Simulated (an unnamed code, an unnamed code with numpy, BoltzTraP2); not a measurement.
# Strain and the band edges of Sc2AsP (invented, CuAu-ordered zincblende type), part 2 of 2

Aim: how do the band edges of Sc2AsP (invented, CuAu-ordered zincblende type) move and split under small strains? The cell was relaxed beforehand at this level; its volume lies 26.8 % under that of the starting entry.

unnamed code; DFT PBEsol, scalar-relativistic, plane waves, PAW.

So far. Step 5 (Strained cell: uniform, -0.5 %): The pressure is 0.97 GPa.

## 8. Strained cell: along z, +0.5 %

A stretch along z gives the potentials and stresses for that axis.

The cell differs from the one that the last finished run ended in (a 4.196 → 4.217 Å, c 5.930 → 5.960 Å).

File input.yaml:

```yaml
crystal:
  lattice:
    - [4.2166350442, 0.0, 0.0]
    - [0.0, 4.2166350442, 0.0]
    - [0.0, 0.0, 5.9598550438]
  atoms:
    - { symbol: P, position: [0.0, 0.0, 0.0] }
    - { symbol: As, position: [0.5, 0.5, 0.5] }
    - { symbol: Sc, position: [0.0, 0.5, 0.2405413172] }
    - { symbol: Sc, position: [0.5, 0.0, 0.7594586828] }
kpoints:
  mp_grid: { grid: [6, 6, 4] }
hamiltonian:
  xc: pbesol
scf:
  occupations: { method: gaussian, width: 0.01 }
  n_extra_bands: 8
output:
  forces: true
  stress: true
  eigenvalues: true
  eigenstates: { kpoints: [[0.5, 0.5, 0.0], [0.0, 0.0, 0.0], [0.0, 0.0, 0.0]] }
  write_potential: true
  volumetric_format: npy
relax:
  adjacent_minimum: "off"
  f_tol: 0.002
  max_steps: 30
```

Launch:

```console
$ dft run input.yaml --threads 2 --pin off --max-ram 5120MiB --backend cpu --events-out ev --progress --plain --runs-dir out
```

Numbers of over 12 decimals in the logs are rounded to 6 here.

Log:

```text
[...]
Crystal: 4 atoms, lattice volume = 105.966 Å³
Basis set: ecut = 420 eV, 2071 PW (Γ), exchange–correlation on 60×60×80 points (8 copies of the dense FFT grid, shifted against one another)
Bands: 29, of which v1, the nominal top of the filled ones, is band 21 counted from 1 (20 counted from 0)
Symmetry: 8 space group operations
[...]
k-point 29: bands = [... 17 lower, 4.3884, 4.3884, 5.2728, 5.2910, 6.9670, 7.1601, 8.1676, 8.1676, ... 4 higher]
--- Relaxed structure (3 steps of the walk, 3 accepted, 0 SCFs on fresh bases) ---
  F+E_penalty+E_count = -9779.28106687 eV   max|allowed force component| = 6.655e-6 eV/Å
  atoms:
    - { symbol: P, position: [0, 0.0, 0] }
    - { symbol: As, position: [0.5, 0.5, 0.500000] }
    - { symbol: Sc, position: [0, 0.5, 0.240611] }
    - { symbol: Sc, position: [0.5, 0.0, 0.759389] }
[key lines of the parts left out:]
SCF converged after 6 iterations
Free energy (F): -9779.281067 eV
Fermi energy:    6.178170 eV
P = ⅓ Tr σ = -0.3129 GPa (-3.129 kbar)
```

Run time: 7.5 s. Hardware: 2 threads of Intel Xeon 6975P-C (Granite Rapids), shared host; peak memory 0.47 GiB; 14 s of CPU time.

From the run's Fermi level; bands 1 to 21 are filled. Levels at the listed points:

```tsv
k1	k2	k3	band 19 (eV)	band 20 (eV)	band 21 (eV)	band 22 (eV)	band 23 (eV)	band 24 (eV)
0.5	0.5	0	-0.731	-0.731	-0.7256	0.6745	0.8621	2.37
0	0	0	-1.249	-0.6746	-0.6746	0.7597	2.099	2.122
0	0	0	-1.249	-0.6746	-0.6746	0.7597	2.099	2.122
```

## 9. Strained cell: along z, -0.5 %

The same strain reversed: the difference of the two runs gives the linear term.

The cell differs from the one that the last finished run ended in (c 5.960 → 5.901 Å).

Changes to input.yaml since step 8:

```diff
@@ -4,3 +4,3 @@
     - [0.0, 4.2166350442, 0.0]
-    - [0.0, 0.0, 5.9598550438]
+    - [0.0, 0.0, 5.9005530036]
   atoms:
```

Log:

```text
[...]
Crystal: 4 atoms, lattice volume = 104.912 Å³
Basis set: ecut = 420 eV, 2007 PW (Γ), exchange–correlation on 60×60×80 points (8 copies of the dense FFT grid, shifted against one another)
Bands: 29, of which v1, the nominal top of the filled ones, is band 21 counted from 1 (20 counted from 0)
Symmetry: 8 space group operations
[...]
k-point 29: bands = [... 17 lower, 4.4862, 4.4862, 5.3725, 5.3862, 7.0732, 7.2690, 8.2691, 8.2691, ... 4 higher]
--- Relaxed structure (3 steps of the walk, 3 accepted, 0 SCFs on fresh bases) ---
  F+E_penalty+E_count = -9779.28108642 eV   max|allowed force component| = 6.880e-6 eV/Å
  atoms:
    - { symbol: P, position: [0, 0.0, 0] }
    - { symbol: As, position: [0.5, 0.5, 0.500000] }
    - { symbol: Sc, position: [0, 0.5, 0.240446] }
    - { symbol: Sc, position: [0.5, 0.0, 0.759554] }
[key lines of the parts left out:]
SCF converged after 6 iterations
Free energy (F): -9779.281086 eV
Fermi energy:    6.255050 eV
P = ⅓ Tr σ = 0.3129 GPa (3.129 kbar)
```

The job ended after 7.4 s (2 threads; peak memory 0.46 GiB).

From the run's Fermi level; bands 1 to 21 are filled. Levels at the listed points:

```tsv
k1	k2	k3	band 19 (eV)	band 20 (eV)	band 21 (eV)	band 22 (eV)	band 23 (eV)	band 24 (eV)
0.5	0.5	0	-0.7008	-0.688	-0.684	0.6793	0.8671	2.407
0	0	0	-1.228	-0.6794	-0.6794	0.7891	2.114	2.181
0	0	0	-1.228	-0.6794	-0.6794	0.7891	2.114	2.181
```

## 10. Deformation potentials

Levels of different cells share no zero. Differences between bands need none; single edges are taken against the potential at the nuclei and a deep semicore band.

This step: DFT PBEsol, scalar-relativistic, plane waves, PAW (unnamed code with numpy post-processing).

Numbers from this step:

```
modulus for uniform scaling (Voigt)     : 63.2 GPa
conduction volume potential             : 4.392 eV, from the deepest semicore band
valence volume potential                : 3.397 eV, from the deepest semicore band
longitudinal constants                  : 74.4, 74.4, 65.8 GPa, along x, y and z of the run's Cartesian frame, ions relaxed
effective acoustic potentials           : 4.61, 5.21 eV, electrons and holes, as the scattering model takes them: the volume part, with a shear part where a uniaxial potential or b and d were obtained; below cubic symmetry the r.m.s. over the strain directions that were run, each counted once
bulk modulus                            : 63.1 GPa
volume deformation potential of the gap : 0.995 eV, dE_gap/dlnV
pressure coefficient of the gap         : -11 meV/GPa
```

Central differences at +-0.005; hydro per unit volume strain; mean over a degenerate set; potential at the nuclei: smooth potential under a Gaussian of 0.2 Å, mean over atoms; neither reference gives absolute potentials. Deformation, by row:

```tsv
strain	band	point	kx (Å⁻¹)	ky (Å⁻¹)	kz (Å⁻¹)	dE/d(strain), from the electrostatic potential at the nuclei (eV)	the same from the deepest semicore band (eV)	lowest branch less the mean (eV)	highest branch less the mean (eV)
hydro	conduction	M	-0.745	-0.745	0	3.377	4.392	-	-
hydro	conduction	Γ	0	0	0	3.298	4.312	-	-
hydro	valence	Γ	0	0	0	2.383	3.397	0	0
xx	conduction	M	-0.745	-0.745	0	3.011	4.031	-	-
xx	conduction	Γ	0	0	0	4.117	5.137	-	-
xx	valence	Γ	0	0	0	1.026	2.046	-3.604	3.604
zz	conduction	M	-0.745	-0.745	0	4.117	5.128	-	-
zz	conduction	Γ	0	0	0	1.662	2.672	-	-
zz	valence	Γ	0	0	0	5.086	6.097	0	0
```

One per cent more volume, by uniform scaling, moves the gap of 1.35 eV by +10 meV.

## 11. What came out

```
modulus for uniform scaling (Voigt)     : 63.2 GPa
conduction volume potential             : 4.392 eV, from the deepest semicore band
valence volume potential                : 3.397 eV, from the deepest semicore band
longitudinal constants                  : 74.4, 74.4, 65.8 GPa, along x, y and z of the run's Cartesian frame, ions relaxed
effective acoustic potentials           : 4.61, 5.21 eV, electrons and holes, as the scattering model takes them: the volume part, with a shear part where a uniaxial potential or b and d were obtained; below cubic symmetry the r.m.s. over the strain directions that were run, each counted once
bulk modulus                            : 63.1 GPa
volume deformation potential of the gap : 0.995 eV, dE_gap/dlnV
pressure coefficient of the gap         : -11 meV/GPa
```

In words: The gap changes by 0.99 eV per unit of uniform volume strain, and by -11 meV per GPa of hydrostatic pressure. Uniform shrinking of the cell narrows the gap. Pressure strains the axes unevenly, so the pressure coefficient follows from the strain along each axis and is not the volume potential over the bulk modulus. Differences between bands need no reference. Shifts of a single edge depend on the reference, and neither one used here is absolute. Spin–orbit coupling is left out, which can shift and split bands of the heavier elements. The structure was built on a prototype and is not known to exist; its stability against other structures was not tested. Below cubic symmetry pressure strains the axes unequally, so the pressure coefficient is built from the potentials along the axes and differs from −a/B.

[Launcher and loader lines and one remark on files are left out of these logs.]

[Logs are printed without paths, hosts, clocks, repeated set-up lines and the standing remarks that a program may print on its own settings, such as how far it seeks lower states.]

[Hosts, paths, dates, database ids (printed as entryN), source tags and the programs' standing remarks are cut or masked in the printed files.]
